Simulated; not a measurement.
**linear Mg-F chain under tension and compression**

Does stretching change the magnetism or the channel count of the linear Mg-F chain?

Calculated with an electronic-structure code; DFT PBE, plane waves, PAW; relaxation of a chain's period, in the first sound run; inputs show where later runs differ.

Report form: the programs' logs are mostly left out.

### 1. Set-up

The cell holds 2 atoms: 1 Mg and 1 F. Cell: a = 7.500 Å, b = 7.500 Å, c = 3.841 Å, α = 90.0°, β = 90.0°, γ = 90.0°. Vacuum lies along a and b. The structure's axis is c.

Coordinates:

```cif
data_structure
_symmetry_space_group_name_H-M 'P 1'
_symmetry_Int_Tables_number 1
_cell_length_a 7.5000
_cell_length_b 7.5000
_cell_length_c 3.8412
_cell_angle_alpha 90.000
_cell_angle_beta 90.000
_cell_angle_gamma 90.000
_cell_volume 216.07
loop_
_atom_site_label
_atom_site_type_symbol
_atom_site_fract_x
_atom_site_fract_y
_atom_site_fract_z
_atom_site_occupancy
Mg1 Mg 0.50000 0.50000 0.00000 1
F2 F 0.50000 0.50000 0.50000 1
```

### 2. Relaxing the period

Band widths follow the bond lengths, so the chain is relaxed first. The atoms and the third cell vector are free; the box across stays fixed as vacuum. Moments are seeded so that a magnetic state can form if it lies lower. A Fermi-Dirac smearing is set since the result may be a metal. The pressure printed is a third of the stress's trace over the whole box, vacuum included; only the stress along the axis is relaxed.

File input.yaml:

```yaml
crystal:
  lattice:
    - [7.5, 0.0, 0.0]
    - [0.0, 7.5, 0.0]
    - [0.0, 0.0, 3.8412]
  atoms:
    - { symbol: Mg, position: [0.5, 0.5, 0.0], spin: 0.5 }
    - { symbol: F, position: [0.5, 0.5, 0.5] }
magnetization:
  spin_polarized: true
kpoints:
  mp_grid: { grid: [1, 1, 21] }
scf:
  occupations: { method: fermi_dirac, width: 0.05 }
hamiltonian:
  xc: pbe
relax:
  cell: { fix: [a, b, alpha, beta, gamma] }
  max_steps: 60
```

On the command line:

```console
$ dft run input.yaml --threads 4 --pin off --max-ram 8192MiB --backend cpu --events-out ev --progress --plain --runs-dir out
```

Run time: 12 s. Hardware: 4 threads of Arm Neoverse N1, shared host; peak memory 0.43 GiB; 44 s of CPU time.

Step by step:

```tsv
step	energy less that of the first step (eV)	largest force component (eV/Å)	pressure (GPa)	volume (Å³)
1	0.0000	0.0000	-0.51	216.07
2	-0.0057	0.0000	-0.43	214.98
3	-0.0124	0.0000	-0.19	211.95
4	-0.0124	0.0000	-0.21	212.23
5*	-0.0114	0.0000	-0.23	212.23
```

Relaxation steps marked * repeat the geometry before them on a plane-wave basis chosen anew for their cell, so energy and pressure can jump there.

Forces are held to the 16 operations that the run works with; a distortion that breaks them can't arise in this run.

```tsv
cell as run	before	after	change
c (Å)	3.841	3.773	-1.8 %
```

Final coordinates:

```cif
data_structure
_symmetry_space_group_name_H-M 'P 1'
_symmetry_Int_Tables_number 1
_cell_length_a 7.5000
_cell_length_b 7.5000
_cell_length_c 3.7729
_cell_angle_alpha 90.000
_cell_angle_beta 90.000
_cell_angle_gamma 90.000
_cell_volume 212.23
loop_
_atom_site_label
_atom_site_type_symbol
_atom_site_fract_x
_atom_site_fract_y
_atom_site_fract_z
_atom_site_occupancy
Mg1 Mg 0.50000 0.50000 0.00000 1
F2 F 0.50000 0.50000 0.50000 1
```

This step gave:

```
energy at zero smearing    : -2732.8124 eV
cell length along the wire : 3.773 Å
```

The cell's length comes to 3.773 Å with no moment.

### 3. The chain at a fixed length, period over the relaxed period 0.88, k-mesh 1×1×25

This step: DFT PBE, plane waves, PAW; channels and complex bands of a perfect chain.

The period is set to 0.88 times the relaxed one: shorter bonds widen the bands.

The cell differs from the one that the last finished run ended in (c 3.773 → 3.320 Å).

input.yaml, the sections that differ from step 2:

```yaml
crystal:
  lattice:
    - [7.5, 0.0, 0.0]
    - [0.0, 7.5, 0.0]
    - [0.0, 0.0, 3.3201849523]
  atoms:
    - { symbol: Mg, position: [0.5, 0.5, 0.0], spin: 0.5 }
    - { symbol: F, position: [0.5, 0.5, 0.5] }
kpoints:
  mp_grid: { grid: [1, 1, 25] }
output:
  transmission:
    e_range: [-2, 2]
    de: 0.035
    kmesh: [1, 1]
    reduced_basis: true
    leads: [[0, 0]]
  stress: true
# magnetization, scf, hamiltonian: as in step 2
# relax: removed
```

Elapsed: 40 s, on 4 threads; peak memory 0.46 GiB.

This step gave:

- energy at zero smearing: -2732.0206 eV
- channels at the energy nearest the Fermi level, spin up: 1
- channels at the energy nearest the Fermi level, spin down: 1
- conductance of the lead as this run defines it: 1.0000 G₀
- band gap: 0 eV

Table of open channels of the lead by energy, zero at the Fermi level:

```tsv
energy (eV)	spin up	spin down
-2.00	0	0
-1.90	0	0
-1.79	0	0
-1.69	0	0
-1.58	0	0
-1.48	0	0
-1.37	0	0
-1.23	0	0
-1.12	0	0
-1.02	0	0
-0.92	0	0
-0.81	1	1
-0.70	1	1
-0.60	1	1
-0.49	1	1
-0.39	1	1
-0.28	1	1
-0.18	1	1
-0.07	1	1
-0.01	1	1
0.07	1	1
0.17	1	1
0.28	1	1
0.38	1	1
0.48	1	1
0.59	1	1
0.69	1	1
0.80	1	1
0.91	1	1
1.01	1	1
1.11	1	1
1.22	1	1
1.36	1	1
1.47	1	1
1.57	1	1
1.68	1	1
1.78	0	0
1.89	0	0
1.99	0	0
```

At the computed energy nearest the Fermi level there are 1 spin-up and 1 spin-down channels, and the thermal average gives 1.000 G₀.

### 4. The chain at a fixed length, period over the relaxed period 0.92, k-mesh 1×1×24

The period is set to 0.92 times the relaxed one: shorter bonds widen the bands.

The cell differs from the one that the last finished run ended in (c 3.320 → 3.471 Å).

Changes to input.yaml since step 3:

```diff
@@ -4,3 +4,3 @@
     - [0.0, 7.5, 0.0]
-    - [0.0, 0.0, 3.3201849523]
+    - [0.0, 0.0, 3.4711024501]
   atoms:
@@ -11,3 +11,3 @@
 kpoints:
-  mp_grid: { grid: [1, 1, 25] }
+  mp_grid: { grid: [1, 1, 24] }
 scf:
```

It took 40 s on 4 threads; peak memory 0.45 GiB.

At the computed energy nearest the Fermi level there are 1 spin-up and 1 spin-down channels, and the thermal average gives 1.000 G₀.

### 5. At a set period, period over the relaxed period 0.96, k-mesh 1×1×23

The period is set to 0.96 times the relaxed one: shorter bonds widen the bands.

The cell differs from the one that the last finished run ended in (c 3.471 → 3.622 Å).

Changes to input.yaml since step 4:

```diff
@@ -4,3 +4,3 @@
     - [0.0, 7.5, 0.0]
-    - [0.0, 0.0, 3.4711024501]
+    - [0.0, 0.0, 3.622019948]
   atoms:
@@ -11,3 +11,3 @@
 kpoints:
-  mp_grid: { grid: [1, 1, 24] }
+  mp_grid: { grid: [1, 1, 23] }
 scf:
```

It took 43 s on 4 threads; peak memory 0.44 GiB.

At the computed energy nearest the Fermi level there are 1 spin-up and 1 spin-down channels, and the thermal average gives 1.000 G₀.

### 6. At a set period, period over the relaxed period 1, k-mesh 1×1×22

The period is set to 1.0 times the relaxed one, as the point of reference.

Changes to input.yaml since step 5:

```diff
@@ -4,3 +4,3 @@
     - [0.0, 7.5, 0.0]
-    - [0.0, 0.0, 3.622019948]
+    - [0.0, 0.0, 3.7729374458]
   atoms:
@@ -11,3 +11,3 @@
 kpoints:
-  mp_grid: { grid: [1, 1, 23] }
+  mp_grid: { grid: [1, 1, 22] }
 scf:
```

It took 65 s on 4 threads; peak memory 0.44 GiB; 2.2 min of CPU time.

The open channels of the lead by energy, zero at the Fermi level:

```tsv
energy (eV)	spin up	spin down
-0.810	0	0
-0.600	1	1
-0.390	1	1
-0.215	1	1
-0.005	1	1
0.205	1	1
0.415	1	1
0.590	1	1
0.800	1	1
1.010	1	1
1.185	1	1
1.395	0	0
```

At the computed energy nearest the Fermi level there are 1 spin-up and 1 spin-down channels, and the thermal average gives 1.000 G₀.

### 7. At a set period, period over the relaxed period 1.04, k-mesh 1×1×21

The period is set to 1.04 times the relaxed one: longer bonds narrow the bands.

The cell differs from the one that the last finished run ended in (c 3.773 → 3.924 Å).

Changes to input.yaml since step 6:

```diff
@@ -4,3 +4,3 @@
     - [0.0, 7.5, 0.0]
-    - [0.0, 0.0, 3.7729374458]
+    - [0.0, 0.0, 3.9238549436]
   atoms:
@@ -11,3 +11,3 @@
 kpoints:
-  mp_grid: { grid: [1, 1, 22] }
+  mp_grid: { grid: [1, 1, 21] }
 scf:
```

The job ended after 72 s (4 threads; peak memory 0.43 GiB; 1.9 min of CPU time).

At the computed energy nearest the Fermi level there are 1 spin-up and 1 spin-down channels, and the thermal average gives 1.000 G₀. The change of length costs 0.052 eV a cell and leaves no moment.

### 8. The chain at a fixed length, period over the relaxed period 1.08, k-mesh 1×1×20

The period is set to 1.08 times the relaxed one: longer bonds narrow the bands.

The cell differs from the one that the last finished run ended in (c 3.924 → 4.075 Å).

Changes to input.yaml since step 7:

```diff
@@ -4,3 +4,3 @@
     - [0.0, 7.5, 0.0]
-    - [0.0, 0.0, 3.9238549436]
+    - [0.0, 0.0, 4.0747724414]
   atoms:
@@ -11,3 +11,3 @@
 kpoints:
-  mp_grid: { grid: [1, 1, 21] }
+  mp_grid: { grid: [1, 1, 20] }
 scf:
```

The job ended after 87 s (4 threads; peak memory 0.44 GiB).

At the computed energy nearest the Fermi level there are 1 spin-up and 1 spin-down channels, and the thermal average gives 1.000 G₀. The change of length costs 0.179 eV a cell and leaves no moment.

### 9. At a set period, period over the relaxed period 1.13, k-mesh 1×1×19

The period is set to 1.13 times the relaxed one: longer bonds narrow the bands.

The cell differs from the one that the last finished run ended in (c 4.075 → 4.263 Å).

Changes to input.yaml since step 8:

```diff
@@ -4,3 +4,3 @@
     - [0.0, 7.5, 0.0]
-    - [0.0, 0.0, 4.0747724414]
+    - [0.0, 0.0, 4.2634193137]
   atoms:
@@ -11,3 +11,3 @@
 kpoints:
-  mp_grid: { grid: [1, 1, 20] }
+  mp_grid: { grid: [1, 1, 19] }
 scf:
```

Wall time 80 s (4 threads); peak memory 0.42 GiB.

Table of open channels of the lead by energy, zero at the Fermi level:

```tsv
energy (eV)	spin up	spin down
-0.705	0	0
-0.600	1	1
-0.495	1	1
-0.390	1	1
-0.285	1	1
-0.215	1	1
-0.110	1	1
-0.005	1	1
0.100	1	1
0.205	1	1
0.310	1	1
0.415	1	1
0.485	1	1
0.590	1	1
0.695	1	1
0.800	1	1
0.905	1	1
1.010	0	0
```

At the computed energy nearest the Fermi level there are 1 spin-up and 1 spin-down channels, and the thermal average gives 1.000 G₀. The change of length costs 0.404 eV a cell and leaves no moment.

### 10. At a set period, period over the relaxed period 1.2, k-mesh 1×1×18

The period is set to 1.2 times the relaxed one: longer bonds narrow the bands.

The cell differs from the one that the last finished run ended in (c 4.263 → 4.528 Å).

Changes to input.yaml since step 9:

```diff
@@ -4,3 +4,3 @@
     - [0.0, 7.5, 0.0]
-    - [0.0, 0.0, 4.2634193137]
+    - [0.0, 0.0, 4.5275249349]
   atoms:
@@ -11,3 +11,3 @@
 kpoints:
-  mp_grid: { grid: [1, 1, 19] }
+  mp_grid: { grid: [1, 1, 18] }
 scf:
```

Wall time 73 s (4 threads); peak memory 0.43 GiB; 1.8 min of CPU time.

At the computed energy nearest the Fermi level there are 1 spin-up and 1 spin-down channels, and the thermal average gives 1.000 G₀. The change of length costs 0.785 eV a cell and leaves no moment.

### 11. At a set period, period over the relaxed period 1.3, k-mesh 1×1×17

The period is set to 1.3 times the relaxed one: longer bonds narrow the bands.

The cell differs from the one that the last finished run ended in (c 4.528 → 4.905 Å).

Changes to input.yaml since step 10:

```diff
@@ -4,3 +4,3 @@
     - [0.0, 7.5, 0.0]
-    - [0.0, 0.0, 4.5275249349]
+    - [0.0, 0.0, 4.9048186795]
   atoms:
@@ -11,3 +11,3 @@
 kpoints:
-  mp_grid: { grid: [1, 1, 18] }
+  mp_grid: { grid: [1, 1, 17] }
 scf:
```

It took 66 s on 4 threads; peak memory 0.45 GiB; 1.9 min of CPU time.

The open channels of the lead by energy, zero at the Fermi level:

```tsv
energy (eV)	spin up	spin down
-2.00	0	0
-1.90	0	0
-1.79	0	0
-1.69	0	0
-1.58	0	0
-1.48	0	0
-1.37	0	0
-1.23	0	0
-1.12	0	0
-1.02	0	0
-0.92	0	0
-0.81	0	0
-0.70	0	0
-0.60	0	0
-0.49	1	1
-0.39	1	1
-0.28	1	1
-0.18	1	1
-0.07	1	1
-0.01	1	1
0.07	1	1
0.17	1	1
0.28	1	1
0.38	1	1
0.48	1	1
0.59	1	1
0.69	0	0
0.80	0	0
0.91	0	0
1.01	0	0
1.11	0	0
1.22	0	0
1.36	0	0
1.47	0	0
1.57	0	0
1.68	0	0
1.78	0	0
1.89	0	0
1.99	0	0
```

At the computed energy nearest the Fermi level there are 1 spin-up and 1 spin-down channels, and the thermal average gives 1.000 G₀. The change of length costs 1.379 eV a cell and leaves no moment.

### 12. Side by side

Times are for 4 threads of Arm Neoverse N1, shared host. The series side by side:

```tsv
no.	period over the relaxed period	conductance of the lead as this run defines it (G₀)	energy at zero smearing less the lowest (eV)	time	memory (GiB)
1	0.88	1.0000	0.7933	40 s	0.46
2	0.92	1.0000	0.3020	40 s	0.45
3	0.96	1.0000	0.06558	43 s	0.44
4	1	1.0000	0	65 s	0.44
5	1.04	1.0000	0.05180	72 s	0.43
6	1.08	1.0000	0.1794	87 s	0.44
7	1.13	1.0000	0.4036	80 s	0.42
8	1.2	1.0000	0.7848	73 s	0.43
9	1.3	1.0000	1.379	66 s	0.45
```

### 13. A repeat with changed settings: output.transmission.reduced_basis = false

This step: DFT PBE, plane waves, PAW; channels and complex bands of a perfect chain; changed: output.transmission.reduced_basis = false.

The atoms of the run at the relaxed period are kept and the input is varied, to see whether the result depends on it.

input.yaml, the sections that differ from step 11:

```yaml
crystal:
  lattice:
    - [7.5, 0.0, 0.0]
    - [0.0, 7.5, 0.0]
    - [0.0, 0.0, 3.7729374458]
  atoms:
    - { symbol: Mg, position: [0.5, 0.5, 0.0], spin: 0.5 }
    - { symbol: F, position: [0.5, 0.5, 0.5] }
kpoints:
  mp_grid: { grid: [1, 1, 22] }
output:
  transmission:
    e_range: [-2, 2]
    de: 0.035
    kmesh: [1, 1]
    reduced_basis: false
    leads: [[0, 0]]
  stress: true
# magnetization, scf, hamiltonian: as in step 11
```

Wall time 7 min (4 threads); peak memory 2.6 GiB; 25 min of CPU time.

This step gave:

- energy at zero smearing: -2732.8139 eV

Table of open channels of the lead by energy, zero at the Fermi level:

```tsv
energy (eV)	spin up	spin down
-2.00	0	0
-1.90	0	0
-1.79	0	0
-1.69	0	0
-1.58	0	0
-1.48	0	0
-1.37	0	0
-1.23	0	0
-1.12	0	0
-1.02	0	0
-0.92	0	0
-0.81	0	0
-0.70	1	1
-0.60	1	1
-0.49	1	1
-0.39	1	1
-0.28	1	1
-0.18	1	1
-0.07	1	1
-0.01	1	1
0.07	1	1
0.17	1	1
0.28	1	1
0.38	1	1
0.48	1	1
0.59	1	1
0.69	1	1
0.80	1	1
0.91	1	1
1.01	1	1
1.11	1	1
1.22	1	1
1.36	0	0
1.47	0	0
1.57	0	0
1.68	0	0
1.78	0	0
1.89	0	0
1.99	0	0
```

It took 7 min against 65 s for the run it varies, and the conductance is 1.000 G₀ against 1.000 G₀.

The channels at the energy nearest the Fermi level, spin up, channels at the energy nearest the Fermi level, spin down and conductance of the lead as this run defines it stay within 0.2 % plus 0.001 of the run it varies.

### 14. What came out

```yaml
relaxed_cell_length: 3.773 Å
conductance_at_period_x_0p88: 1.000 G₀
conductance_at_period_x_1p0: 1.000 G₀
conductance_at_period_x_1p13: 1.000 G₀
conductance_at_period_x_1p3: 1.000 G₀
absolute_moment_at_period_x_0p88: 0 μB
absolute_moment_at_period_x_1p0: 0 μB
absolute_moment_at_period_x_1p3: 0 μB
```

In words: No moment survives at any length. At the relaxed period it is a straight line with bonds of 1.89 Å, as the straight start enforces by symmetry. Transport is coherent and elastic here: the atoms are frozen, so scattering by vibrations plays no part.

[Logs are printed without paths, hosts, clocks, repeated set-up lines and the standing remarks that a program may print on its own settings, such as how far it seeks lower states.]

[Hosts, paths, dates, database ids (printed as entryN), source tags and the programs' standing remarks are cut or masked in the printed files.]
